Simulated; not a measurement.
## puckered SnSe bilayer, AB: dipole of the cell against applied field, fitted and tested on a withheld row

System: puckered SnSe bilayer, AB, 4 Sn and 4 Se in the cell. Cell as run: a = 4.392, b = 4.241, c = 26.663 Å, angles 90.0, 90.0, 90.0°, 8 atoms. From the study “Puckered SnSe bilayer (AB) in a perpendicular field”.

Method: plane-wave DFT, PBE-D3(BJ), built-in PAW; response to a field along the normal, atoms held. The program's warnings: xc potential rough in thin density. Semilocal functionals give gaps that are too small, and excitons are not included. Spin-orbit coupling is left out, which matters for the bands of elements this heavy.

Results; the value marked ? is withheld:

```
applied field (V/Å)  dipole of the cell (e·Å)
               -0.4                         ?
               -0.3                   -0.3381
               -0.2                   -0.2253
               -0.1                   -0.1126
              -0.05                   -0.0563
                  0                    0.0000
               0.05                    0.0563
                0.1                    0.1127
                0.2                    0.2253
                0.3                    0.3380
                0.4                    0.4509
```

Q: Fit the rows given and predict the dipole of the cell at applied field = -0.4 V/Å.

**Law.** In a weak field the induced dipole is proportional to the field, so the points should lie on a straight line whose intercept is the permanent dipole. In symbols, p = c0 + c1 F, with dipole of the cell in e·Å.

**Fit.** Least squares on 10 rows: the means are 0.04 for F and 0.04509 for the value; the sums about the means are Sxx = 0.429 and Sxy = 0.483434. So c1 = Sxy/Sxx = 1.12689 and c0 = 0.04509 − c1 × 0.04 = 1.4569e-5.

```
applied field (V/Å)  computed       fit  computed − fit
               -0.3   -0.3381  -0.33805        -0.00005
               -0.2   -0.2253  -0.22536         0.00006
               -0.1   -0.1126  -0.11267         0.00007
              -0.05   -0.0563  -0.05633         0.00003
                  0    0.0000   0.00001        -0.00001
               0.05    0.0563   0.05636        -0.00006
                0.1    0.1127   0.11270         0.00000
                0.2    0.2253   0.22539        -0.00009
                0.3    0.3380   0.33808        -0.00008
                0.4    0.4509   0.45077         0.00013
```

The slope, 1.13 e Å²/V, is the response of the cell; times 14.40 eV Å it is a polarisability volume α of 16.2 Å³. Over the cell's area of 18.62 Å², 4πα/A = 10.9 Å, which in a slab model is d (1 − 1/ε).

**Prediction.** At applied field = -0.4 V/Å the law predicts -0.45074 e·Å. The computed value is -0.4509 e·Å, 0.00016 below the prediction (under 0.1 % of it). The row lies beyond the fitted rows, so this is an extrapolation. The miss is 2.3 times the rms residual of the fit, 0.00007.

Measured cost of this study's runs, whether or not they are used above (PBE-D3(BJ), SnSe, 8 atoms, k-mesh 10×10×1, cutoff 420 eV), all on 4 threads of Intel Xeon at 2.50GHz (Skylake/Cascade Lake), shared host:

| run | runs | wall time |
| --- | --- | --- |
| SCF, bands and DOS | 1 | 2.2 min |
| SCF and bands | 10 | 2.2 to 2.6 min each |

[Logs are printed without paths, hosts, clocks, repeated set-up lines and the standing remarks that a program may print on its own settings, such as how far it seeks lower states.]

[Hosts, paths, dates, database ids (printed as entryN), source tags and the programs' standing remarks are cut or masked in the printed files.]

[Maps of the electrostatic potential energy from the program leave out the sawtooth potential of an applied field or a dipole correction, so their vacuum need not be flat; planar profiles and work functions include it.]
